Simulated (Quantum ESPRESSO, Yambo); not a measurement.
Planning a run of Yambo 5.3.0 on SnI2 (1T monolayer). The input:

```
HF_and_locXC
gw0
dyson
ppa
em1d
rim_cut
rim_w
RandQpts= 3000000
RandGvec= 100 RL
CUTGeo= "slab z"
RandGvecW= 9 RL
EXXRLvcs= 84 Ry
VXCRLvcs= 336 Ry
Chimod= "HARTREE"
% BndsRnXp
 1 | 172 |
%
NGsBlkXp= 8 Ry
% LongDrXp
 1 | 1 | 0 |
%
% GbndRnge
 1 | 172 |
%
DysSolver= "n"
ExtendOut
PPAPntXp= 27.21138 eV
% QPkrange
 5 | 5 | 35 | 38 |
 1 | 1 | 35 | 38 |
%
```

```sh
OMP_NUM_THREADS=2 mpirun -n 4 yambo -F gw1.in -J gw1 -C gw1 > gw1.log
```

The stored states that it reads are on a 6×6×1 mesh. The cell holds 3 atoms: 1 Sn and 2 I. Its edges and angles: a = 4.579 Å, b = 4.579 Å, c = 16.000 Å, α = 90.0°, β = 90.0°, γ = 120.0°. Vacuum lies along c.

How long will it take on 4 MPI ranks of Arm Neoverse V2, shared host, and how much memory?

It took 9.4 min; on shared hardware allow 4.7 min to 19 min. Peak host memory was 6.3 GiB.

The screening grows as filled bands × empty bands × pairs of k points, times the square of the screening basis for the matrix.

[Paths, hosts, dates, memory and timing lines, banners, echoed tables and standing remarks are left out of the program output.]

[Logs are printed without paths, hosts, clocks, repeated set-up lines and the standing remarks that a program may print on its own settings, such as how far it seeks lower states.]

[Runs of the session that timed out or met a known fault of the program may be left out.]

[Hosts, paths, dates, database ids (printed as entryN), source tags and the programs' standing remarks are cut or masked in the printed files.]

[This study's Quantum ESPRESSO runs used version 7.5.]
